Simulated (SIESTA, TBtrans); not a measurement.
**17 atomic layers of GaAs(001), As-terminated, between Pt(100) leads (relaxed at zero bias, lead layers held): electron transport**

A study of how the conductance of 17 atomic layers of GaAs(001), As-terminated, between Pt(100) leads (relaxed at zero bias, lead layers held) changes with the level of theory. The current runs along the third cell vector; the first and last atoms are layers of the leads.

Method: PBE, numerical atomic orbitals (DZP), PseudoDojo norm-conserving files converted to PSML; other levels are named step by step, in the first sound run; inputs show where later runs differ, in SIESTA 5.4.2 and TBtrans 5.4.2.

Report form: the programs' logs are mostly left out.

## (1) The structure

The cell holds 43 atoms: 26 Pt, 9 As and 8 Ga. Cell: a = 3.970 Å, b = 3.970 Å, c = 50.759 Å, α = 90.0°, β = 90.0°, γ = 90.0°. Regions: left electrode layer, 8 atoms (8 Pt); scattering region, 27 atoms (10 Pt, 9 As and 8 Ga); right electrode layer, 8 atoms (8 Pt). The structure's axis is c.

## (2) Relaxation with the leads held

Contact distances set the coupling to the leads, so they are relaxed before any transport step; the lead layers are held so that they stay copies of the electrode cell.

Input file RELAX.fdf:

```
SystemLabel RELAX
NumberOfAtoms 43
NumberOfSpecies 3
%block ChemicalSpeciesLabel
  1 78 Pt
  2 33 As
  3 31 Ga
%endblock ChemicalSpeciesLabel
LatticeConstant 1.0 Ang
%block LatticeVectors
  3.970000 0.000000 0.000000
  0.000000 3.970000 0.000000
  0.000000 0.000000 50.758668
%endblock LatticeVectors
AtomicCoordinatesFormat Ang
%block AtomicCoordinatesAndAtomicSpecies
  0.000000 0.000000 0.992500 1
  1.985000 1.985000 0.992500 1
  1.985000 0.000000 2.977500 1
  0.000000 1.985000 2.977500 1
  0.000000 0.000000 4.962500 1
  1.985000 1.985000 4.962500 1
  1.985000 0.000000 6.947500 1
  0.000000 1.985000 6.947500 1
  0.000000 0.000000 8.932500 1
  1.985000 1.985000 8.932500 1
  1.985000 0.000000 10.917500 1
  0.000000 1.985000 10.917500 1
  0.000000 0.000000 12.642804 2
  1.985000 0.000000 14.110808 3
  1.985000 1.985000 15.578812 2
  0.000000 1.985000 17.046816 3
  0.000000 0.000000 18.514819 2
  1.985000 0.000000 19.982823 3
  1.985000 1.985000 21.450827 2
  0.000000 1.985000 22.918830 3
  0.000000 0.000000 24.386834 2
  1.985000 0.000000 25.854838 3
  1.985000 1.985000 27.322842 2
  0.000000 1.985000 28.790845 3
  0.000000 0.000000 30.258849 2
  1.985000 0.000000 31.726853 3
  1.985000 1.985000 33.194857 2
  0.000000 1.985000 34.662860 3
  0.000000 0.000000 36.130864 2
  1.985000 0.000000 37.856168 1
  0.000000 1.985000 37.856168 1
  0.000000 0.000000 39.841168 1
  1.985000 1.985000 39.841168 1
  1.985000 0.000000 41.826168 1
  0.000000 1.985000 41.826168 1
  0.000000 0.000000 43.811168 1
  1.985000 1.985000 43.811168 1
  1.985000 0.000000 45.796168 1
  0.000000 1.985000 45.796168 1
  0.000000 0.000000 47.781168 1
  1.985000 1.985000 47.781168 1
  1.985000 0.000000 49.766168 1
  0.000000 1.985000 49.766168 1
%endblock AtomicCoordinatesAndAtomicSpecies
XC.Functional GGA
XC.Authors PBE
PAO.BasisSize DZP
PAO.EnergyShift 0.01 Ry
PAO.SplitNorm 0.15
Mesh.Cutoff 200 Ry
ElectronicTemperature 1200 K
Spin non-polarized
MaxSCFIterations 100
SCF.MustConverge false
SCF.DM.Tolerance 0.001
SCF.H.Tolerance 0.01 eV
SCF.Mixer.Method Pulay
SCF.Mixer.Weight 0.1
SCF.Mixer.History 8
WriteMullikenPop 1
%block kgrid.MonkhorstPack
  4 0 0 0.0
  0 4 0 0.0
  0 0 1 0.0
%endblock kgrid.MonkhorstPack
Diag.ParallelOverK true
MD.TypeOfRun Broyden
MD.Steps 14
MD.MaxForceTol 0.1 eV/Ang
MD.MaxDispl 0.15 Ang
Geometry.Must.Converge false
WriteForces true
WriteMDXmol true
%block Geometry.Constraints
  atom [1 -- 8]
  atom [36 -- 43]
%endblock Geometry.Constraints
```

Command:

```bash
$ OMP_NUM_THREADS=1 mpirun -n 4 siesta RELAX.fdf > relax.out
```

Elapsed: 15 min, on 4 MPI ranks of Arm Neoverse V1, shared host; peak memory 1.5 GiB.

Relaxation path:

| step | energy less that of the first step (eV) |
| --- | --- |
| 1 | 0.0000 |
| 2 | -0.1548 |
| 3 | -0.3354 |
| 4 | -0.3494 |
| 5 | -0.3628 |

The atoms that moved most (Å):

| atom | dx | dy | dz | length |
| --- | --- | --- | --- | --- |
| As29 | 0.000 | 0.000 | 0.097 | 0.097 |
| As13 | 0.000 | 0.000 | -0.096 | 0.096 |
| Pt12 | 0.000 | 0.000 | 0.083 | 0.083 |
| Pt30 | 0.000 | 0.000 | -0.082 | 0.082 |
| Pt31 | 0.000 | 0.000 | 0.074 | 0.074 |
| Pt11 | 0.000 | 0.000 | -0.072 | 0.072 |
| Pt33 | 0.000 | 0.000 | 0.049 | 0.049 |
| Pt10 | 0.000 | 0.000 | -0.044 | 0.044 |

This step gave:

- free energy: -134974.4766 eV
- Fermi energy: -2.784 eV
- orbitals: 800
- largest force component on a free atom: 0.08446 eV/Å
- geometry steps: 6

The path lists 5 of the run's 6 geometries; the energy of the last one is missing from the table. From the first geometry to the last the energy changes by -0.367 eV.

## (3) The electrode

This step: PBE, numerical atomic orbitals (DZP), PseudoDojo norm-conserving files converted to PSML; periodic bulk run (SIESTA 5.4.2).

System of this step: principal layer of the lead. The cell holds 8 atoms: 8 Pt. Its edges and angles: a = 3.970 Å, b = 3.970 Å, c = 7.940 Å, α = 90.0°, β = 90.0°, γ = 90.0°. The structure's axis is c.

First the electrode alone: a periodic run of one principal layer, saved for the self-energies. Its Fermi level is the reference for all that follows.

Input file ELEC.fdf:

```
SystemLabel ELEC
NumberOfAtoms 8
NumberOfSpecies 3
%block ChemicalSpeciesLabel
  1 78 Pt
  2 33 As
  3 31 Ga
%endblock ChemicalSpeciesLabel
LatticeConstant 1.0 Ang
%block LatticeVectors
  3.970000 0.000000 0.000000
  0.000000 3.970000 0.000000
  0.000000 0.000000 7.940000
%endblock LatticeVectors
AtomicCoordinatesFormat Ang
%block AtomicCoordinatesAndAtomicSpecies
  0.000000 0.000000 0.992500 1
  1.985000 1.985000 0.992500 1
  1.985000 0.000000 2.977500 1
  0.000000 1.985000 2.977500 1
  0.000000 0.000000 4.962500 1
  1.985000 1.985000 4.962500 1
  1.985000 0.000000 6.947500 1
  0.000000 1.985000 6.947500 1
%endblock AtomicCoordinatesAndAtomicSpecies
XC.Functional GGA
XC.Authors PBE
PAO.BasisSize DZP
PAO.EnergyShift 0.01 Ry
PAO.SplitNorm 0.15
Mesh.Cutoff 300 Ry
ElectronicTemperature 300 K
Spin non-polarized
MaxSCFIterations 200
SCF.MustConverge true
SCF.DM.Tolerance 0.0001
SCF.H.Tolerance 0.001 eV
SCF.Mixer.Method Pulay
SCF.Mixer.Weight 0.05
SCF.Mixer.History 10
WriteMullikenPop 1
%block kgrid.MonkhorstPack
  8 0 0 0.0
  0 8 0 0.0
  0 0 12 0.0
%endblock kgrid.MonkhorstPack
Diag.ParallelOverK true
TS.HS.Save true
TS.DE.Save true
```

Command:

```bash
$ OMP_NUM_THREADS=1 mpirun -n 4 siesta ELEC.fdf > periodic.lead.out
```

Elapsed: 25 s, on 4 MPI ranks; peak memory 0.84 GiB.

This step gave:

* free energy: -28419.9113 eV
* Fermi energy: -2.060 eV
* orbitals: 152
* largest coupling past the next principal layer: 0 eV

SIESTA lists orbital radii in bohr. The longest on the lead's atoms, 6.39 bohr, is 3.38 Å, so two such orbitals overlap up to 6.77 Å; the nearest atoms of layers two apart are 10.12 Å apart. The projectors of the pseudopotentials let the Hamiltonian reach a little farther than the overlap.

The open system couples each principal layer to its neighbours alone. The stored Hamiltonian has no element past the next layer.

## (4) The junction at zero bias, case PBE, DZP, periodic

This step: PBE, numerical atomic orbitals (DZP), PseudoDojo norm-conserving files converted to PSML; periodic run of the junction (SIESTA 5.4.2).

System of this step: 17 atomic layers of GaAs(001), As-terminated, between Pt(100) leads as built, then relaxed. The cell holds 43 atoms: 26 Pt, 9 As and 8 Ga. Its edges and angles: a = 3.970 Å, b = 3.970 Å, c = 50.759 Å, α = 90.0°, β = 90.0°, γ = 90.0°. Regions: left electrode layer, 8 atoms (8 Pt); scattering region, 27 atoms (10 Pt, 9 As and 8 Ga); right electrode layer, 8 atoms (8 Pt). The structure's axis is c.

The junction runs as a periodic cell, and its Hamiltonian is saved for the transmission.

Input file DEV.fdf:

```
SystemLabel DEV
NumberOfAtoms 43
NumberOfSpecies 3
%block ChemicalSpeciesLabel
  1 78 Pt
  2 33 As
  3 31 Ga
%endblock ChemicalSpeciesLabel
LatticeConstant 1.0 Ang
%block LatticeVectors
  3.970000 0.000000 0.000000
  0.000000 3.970000 0.000000
  0.000000 0.000000 50.758668
%endblock LatticeVectors
AtomicCoordinatesFormat Ang
%block AtomicCoordinatesAndAtomicSpecies
  0.000000 0.000000 0.992500 1
  1.985000 1.985000 0.992500 1
  1.985000 0.000000 2.977500 1
  0.000000 1.985000 2.977500 1
  0.000000 0.000000 4.962500 1
  1.985000 1.985000 4.962500 1
  1.985000 0.000000 6.947500 1
  0.000000 1.985000 6.947500 1
  -0.000000 0.000000 8.946152 1
  1.985000 1.985000 8.888387 1
  1.985000 0.000000 10.845916 1
  0.000000 1.985000 11.000712 1
  0.000000 -0.000000 12.546407 2
  1.985000 -0.000000 14.145478 3
  1.985000 1.985000 15.590583 2
  -0.000000 1.985000 17.066487 3
  0.000000 -0.000000 18.518709 2
  1.985000 -0.000000 19.987443 3
  1.985000 1.985000 21.449975 2
  0.000000 1.985000 22.919080 3
  -0.000000 -0.000000 24.385390 2
  1.985000 -0.000000 25.852610 3
  1.985000 1.985000 27.320802 2
  0.000000 1.985000 28.784324 3
  -0.000000 0.000000 30.252205 2
  1.985000 -0.000000 31.705313 3
  1.985000 1.985000 33.180938 2
  0.000000 1.985000 34.627798 3
  0.000000 0.000000 36.227705 2
  1.985000 -0.000000 37.774321 1
  -0.000000 1.985000 37.930160 1
  -0.000000 0.000000 39.833290 1
  1.985000 1.985000 39.889977 1
  1.985000 0.000000 41.849859 1
  -0.000000 1.985000 41.825785 1
  0.000000 0.000000 43.811168 1
  1.985000 1.985000 43.811168 1
  1.985000 0.000000 45.796168 1
  0.000000 1.985000 45.796168 1
  0.000000 0.000000 47.781168 1
  1.985000 1.985000 47.781168 1
  1.985000 0.000000 49.766168 1
  0.000000 1.985000 49.766168 1
%endblock AtomicCoordinatesAndAtomicSpecies
XC.Functional GGA
XC.Authors PBE
PAO.BasisSize DZP
PAO.EnergyShift 0.01 Ry
PAO.SplitNorm 0.15
Mesh.Cutoff 300 Ry
ElectronicTemperature 300 K
Spin non-polarized
MaxSCFIterations 200
SCF.MustConverge true
SCF.DM.Tolerance 0.0001
SCF.H.Tolerance 0.001 eV
SCF.Mixer.Method Pulay
SCF.Mixer.Weight 0.05
SCF.Mixer.History 10
WriteMullikenPop 1
%block kgrid.MonkhorstPack
  8 0 0 0.0
  0 8 0 0.0
  0 0 2 0.0
%endblock kgrid.MonkhorstPack
%block TS.Elecs
  Left
  Right
%endblock TS.Elecs
%block TS.Elec.Left
  HS ELEC.TSHS
  DM-init bulk
  chemical-potential Left
  semi-inf-direction -A3
  electrode-position 1
  bulk true
  Eta 0.0001 eV
  Out-of-core false
  tbt.Out-of-core false
%endblock TS.Elec.Left
%block TS.Elec.Right
  HS ELEC.TSHS
  DM-init bulk
  chemical-potential Right
  semi-inf-direction +A3
  electrode-position end -1
  bulk true
  Eta 0.0001 eV
  Out-of-core false
  tbt.Out-of-core false
%endblock TS.Elec.Right
%block TS.ChemPots
  Left
  Right
%endblock TS.ChemPots
%block TS.ChemPot.Left
  mu V/2
  contour.eq
    begin
      C-Left
      T-Left
    end
%endblock TS.ChemPot.Left
%block TS.Contour.C-Left
  part circle
  from -120.0 eV + V/2 to -10 kT + V/2
  points 40
  method g-legendre
%endblock TS.Contour.C-Left
%block TS.Contour.T-Left
  part tail
  from prev to inf
  points 10
  method g-fermi
%endblock TS.Contour.T-Left
%block TS.ChemPot.Right
  mu -V/2
  contour.eq
    begin
      C-Right
      T-Right
    end
%endblock TS.ChemPot.Right
%block TS.Contour.C-Right
  part circle
  from -120.0 eV - V/2 to -10 kT - V/2
  points 40
  method g-legendre
%endblock TS.Contour.C-Right
%block TS.Contour.T-Right
  part tail
  from prev to inf
  points 10
  method g-fermi
%endblock TS.Contour.T-Right
TS.Elecs.Neglect.Principal true
TS.Contours.Eq.Pole 2.5 eV
%block TS.Contours.nEq
  neq
%endblock TS.Contours.nEq
%block TS.Contour.nEq.neq
  part line
  from -|V|/2 - 5 kT to |V|/2 + 5 kT
  delta 0.02 eV
  method mid-rule
%endblock TS.Contour.nEq.neq
Diag.ParallelOverK true
SaveElectrostaticPotential true
DM.UseSaveDM true
SolutionMethod diagon
TS.HS.Save true
```

Command:

```bash
$ OMP_NUM_THREADS=1 mpirun -n 4 siesta DEV.fdf > periodic.scf0.out
```

Elapsed: 25 min, on 4 MPI ranks; peak memory 1.9 GiB.

Numbers from this step:

| Item | Value |
| --- | --- |
| free energy | -134974.0493 eV |
| Fermi energy | -2.771 eV |
| orbitals | 800 |
| lead step | -0.002446 eV |

This run is periodic; the leads' self-energies come in only at the next step. Counted from each run's Fermi level, the end layer's on-site energies lie 0.0024 eV from those of the bulk electrode, a small step on average.

## (5) Transmission at zero bias, case PBE, DZP, periodic

This step: PBE, numerical atomic orbitals (DZP), PseudoDojo norm-conserving files converted to PSML; Hamiltonian of the periodic cell between leads' self-energies (TBtrans 5.4.2).

T(E) comes from the Green function of the saved Hamiltonian with both leads attached, energy by energy.

Input file TBT.fdf:

```
TS.Voltage 0 eV
TBT.HS DEV.TSHS
%block TBT.k
  14 0 0 0.0
  0 14 0 0.0
  0 0 1 0.0
%endblock TBT.k
%block TBT.Contour.line
  from -1.02 eV to 1.02 eV
  delta 0.04 eV
  method mid-rule
%endblock TBT.Contour.line
TBT.T.Bulk true
TBT.DOS.Gf true
TBT.T.Eig 0
TBT.Elecs.Eta 0.0001 eV
%include DEV.fdf
```

Command:

```bash
$ OMP_NUM_THREADS=1 mpirun -n 4 tbtrans TBT.fdf > periodic.tbt0.out
```

Wall time 8.3 min (4 MPI ranks); peak memory 0.26 GiB.

Numbers from this step:

| Quantity | Value |
| --- | --- |
| transmission at the Fermi level | 0.01581 |
| open channels of the lead | 4.118 |
| conductance | 0.009782 G₀ |
| conductance per area | 4.81e12 S/m² |

One spin. Table of transmission by energy, zero at the Fermi level:

energy (eV), transmission and a bar:
```
   -1.000      0.075 ##########
   -0.920      0.050 #######
   -0.800      0.018 ##
   -0.720      0.046 ######
   -0.600      0.008 
   -0.520      0.007 
   -0.440      0.006 
   -0.320      0.005 
   -0.240      0.007 
   -0.160      0.006 
   -0.040      0.006 
    0.000      0.016 ##
    0.040      0.007 
    0.160      0.012 #
    0.240      0.013 #
    0.320      0.018 ##
    0.440      0.024 ###
    0.520      0.039 #####
    0.600      0.067 #########
    0.720      0.072 ##########
    0.800      0.083 ############
    0.920      0.137 ####################
    1.000      0.207 ##############################
```

At the mean Fermi level; k in fractions of b1, b2. Transmission by k, the first 40 of 100 rows:

| k1 | k2 | weight | t |
| --- | --- | --- | --- |
| -0.4286 | 0 | 0.0102 | 0.0323 |
| -0.3571 | 0 | 0.0102 | 0.01032 |
| -0.2857 | 0 | 0.0102 | 0.01692 |
| -0.2143 | 0 | 0.0102 | 0.0062 |
| -0.1429 | 0 | 0.0102 | 0.01593 |
| -0.07143 | 0 | 0.0102 | 0.08207 |
| 0 | 0 | 0.005102 | 0.3868 |
| 0.5 | 0 | 0.005102 | 0.01826 |
| -0.4286 | 0.07143 | 0.0102 | 0.01398 |
| -0.3571 | 0.07143 | 0.0102 | 0.002965 |
| -0.2857 | 0.07143 | 0.0102 | 0.007039 |
| -0.2143 | 0.07143 | 0.0102 | 0.002123 |
| -0.1429 | 0.07143 | 0.0102 | 0.2219 |
| -0.07143 | 0.07143 | 0.0102 | 0.002698 |
| 0 | 0.07143 | 0.0102 | 0.07626 |
| 0.07143 | 0.07143 | 0.0102 | 0.002698 |
| 0.1429 | 0.07143 | 0.0102 | 0.2219 |
| 0.2143 | 0.07143 | 0.0102 | 0.002123 |
| 0.2857 | 0.07143 | 0.0102 | 0.007039 |
| 0.3571 | 0.07143 | 0.0102 | 0.002965 |
| 0.4286 | 0.07143 | 0.0102 | 0.01398 |
| 0.5 | 0.07143 | 0.0102 | 0.004178 |
| -0.4286 | 0.1429 | 0.0102 | 7.44e-5 |
| -0.3571 | 0.1429 | 0.0102 | 8.95e-5 |
| -0.2857 | 0.1429 | 0.0102 | 9.58e-5 |
| -0.2143 | 0.1429 | 0.0102 | 9.44e-4 |
| -0.1429 | 0.1429 | 0.0102 | 4.12e-4 |
| -0.07143 | 0.1429 | 0.0102 | 0.2278 |
| 0 | 0.1429 | 0.0102 | 0.01457 |
| 0.07143 | 0.1429 | 0.0102 | 0.2278 |
| 0.1429 | 0.1429 | 0.0102 | 4.12e-4 |
| 0.2143 | 0.1429 | 0.0102 | 9.44e-4 |
| 0.2857 | 0.1429 | 0.0102 | 9.58e-5 |
| 0.3571 | 0.1429 | 0.0102 | 8.95e-5 |
| 0.4286 | 0.1429 | 0.0102 | 7.44e-5 |
| 0.5 | 0.1429 | 0.0102 | 1.88e-5 |
| -0.4286 | 0.2143 | 0.0102 | 2.05e-8 |
| -0.3571 | 0.2143 | 0.0102 | 2.40e-7 |
| -0.2857 | 0.2143 | 0.0102 | 1.57e-5 |
| -0.2143 | 0.2143 | 0.0102 | 8.54e-5 |

Mulliken DOS an atom, one spin over height of the atomic layer and energy from the Fermi level.

Values in states/eV, 12 rows by 16 columns, each cell a mean:
```
0.16 0.17 0.13 0.08 0.06 0.05 0.05 0.05 0.05 0.05 0.06 0.07 0.11 0.17 0.16 0.13
0.18 0.16 0.12 0.06 0.04 0.03 0.03 0.02 0.02 0.03 0.04 0.06 0.10 0.15 0.18 0.18
0.21 0.19 0.12 0.06 0.04 0.02 0.02 0.02 0.02 0.02 0.03 0.05 0.09 0.17 0.21 0.18
0.25 0.18 0.11 0.05 0.03 0.01 0.01 0.01 0.01 0.01 0.02 0.04 0.09 0.15 0.24 0.22
0.51 0.30 0.15 0.06 0.03 0.02 0.01 0.01 0.01 0.02 0.03 0.05 0.12 0.24 0.46 0.55
0.68 0.27 0.13 0.06 0.03 0.02 0.01 0.01 0.01 0.01 0.03 0.05 0.11 0.19 0.56 0.87
0.84 0.31 0.13 0.06 0.03 0.02 0.01 0.01 0.01 0.01 0.03 0.05 0.12 0.21 0.69 1.09
0.91 0.36 0.15 0.07 0.03 0.01 0.01 0.01 0.01 0.01 0.03 0.06 0.14 0.23 0.77 1.06
0.77 0.32 0.14 0.06 0.03 0.01 0.01 0.01 0.01 0.01 0.02 0.05 0.12 0.20 0.66 0.76
0.78 0.32 0.12 0.05 0.03 0.01 0.01 0.01 0.01 0.01 0.02 0.04 0.10 0.20 0.66 0.74
0.68 0.31 0.12 0.08 0.11 0.11 0.18 0.22 0.16 0.16 0.12 0.09 0.12 0.20 0.63 0.58
0.66 0.32 0.10 0.06 0.05 0.05 0.05 0.06 0.05 0.05 0.05 0.06 0.11 0.23 0.72 0.74
```
Columns: height of the atomic layer (Å) from 8.92 to 41.8 (not evenly spaced); rows upwards: energy from the Fermi level (eV) from -1 to 1.

One spin. Open channels of the lead against energy, zero at the Fermi level:

| energy (eV) | open channels of the lead |
| --- | --- |
| -1.000 | 3.94 |
| -0.920 | 3.94 |
| -0.880 | 3.98 |
| -0.800 | 3.92 |
| -0.720 | 4.00 |
| -0.640 | 4.12 |
| -0.600 | 4.26 |
| -0.520 | 4.26 |
| -0.440 | 4.26 |
| -0.360 | 4.38 |
| -0.320 | 4.53 |
| -0.240 | 4.79 |
| -0.160 | 4.99 |
| -0.120 | 4.89 |
| -0.040 | 4.44 |
| 0.000 | 4.12 |
| 0.040 | 3.74 |
| 0.120 | 3.07 |
| 0.160 | 2.80 |
| 0.240 | 2.45 |
| 0.320 | 2.37 |
| 0.360 | 1.88 |
| 0.440 | 1.87 |
| 0.520 | 1.58 |
| 0.600 | 1.62 |
| 0.640 | 1.70 |
| 0.720 | 1.78 |
| 0.800 | 1.70 |
| 0.880 | 1.70 |
| 0.920 | 1.70 |
| 1.000 | 1.70 |

One spin; device region. Density of states, device against energy, zero at the Fermi level; read off at these points:

| energy (eV) | density of states, device (states/eV) |
| --- | --- |
| -1.000 | 7.89 |
| -0.960 | 9.72 |
| -0.880 | 7.08 |
| -0.840 | 6.97 |
| -0.800 | 10.8 |
| -0.720 | 8.88 |
| -0.680 | 7.58 |
| -0.640 | 7.47 |
| -0.560 | 8.37 |
| -0.520 | 7.88 |
| -0.440 | 7.65 |
| -0.400 | 7.92 |
| -0.360 | 8.36 |
| -0.280 | 9.10 |
| -0.240 | 10.5 |
| -0.200 | 10.3 |
| -0.120 | 8.64 |
| -0.080 | 9.00 |
| -0.040 | 8.55 |
| 0.000 | 9.81 |
| 0.040 | 7.62 |
| 0.080 | 7.38 |
| 0.120 | 6.88 |
| 0.200 | 5.66 |
| 0.240 | 6.22 |
| 0.280 | 6.14 |
| 0.360 | 3.70 |
| 0.400 | 3.40 |
| 0.440 | 2.89 |
| 0.520 | 2.62 |
| 0.560 | 2.76 |
| 0.640 | 3.24 |
| 0.680 | 3.02 |
| 0.720 | 2.92 |
| 0.800 | 2.54 |
| 0.840 | 3.02 |
| 0.880 | 2.69 |
| 0.960 | 2.93 |
| 1.000 | 3.05 |

The conductance is 0.00978 G0. That is a thermal mean; T at the Fermi level itself gives 0.0158 G0, and T(E) is not smooth near it. One point of the energy grid, at -0.00 eV, carries about 56 % of the thermally weighted sum, so the grid doesn't resolve T(E) there and the value is uncertain. By hand: With G0 = 2e²/h = 77.48 µS, G = 0.00978 × 77.48 µS = 0.758 µS, a resistance of 1.32 MΩ a cell. Per area that is a resistance of 0.208 Ω µm². The largest transmission lies at normal incidence, 0.39.

(Continued in part 2 of 2.)

[Logs are printed without paths, hosts, clocks, repeated set-up lines and the standing remarks that a program may print on its own settings, such as how far it seeks lower states.]

[Hosts, paths, dates, database ids (printed as entryN), source tags and the programs' standing remarks are cut or masked in the printed files.]
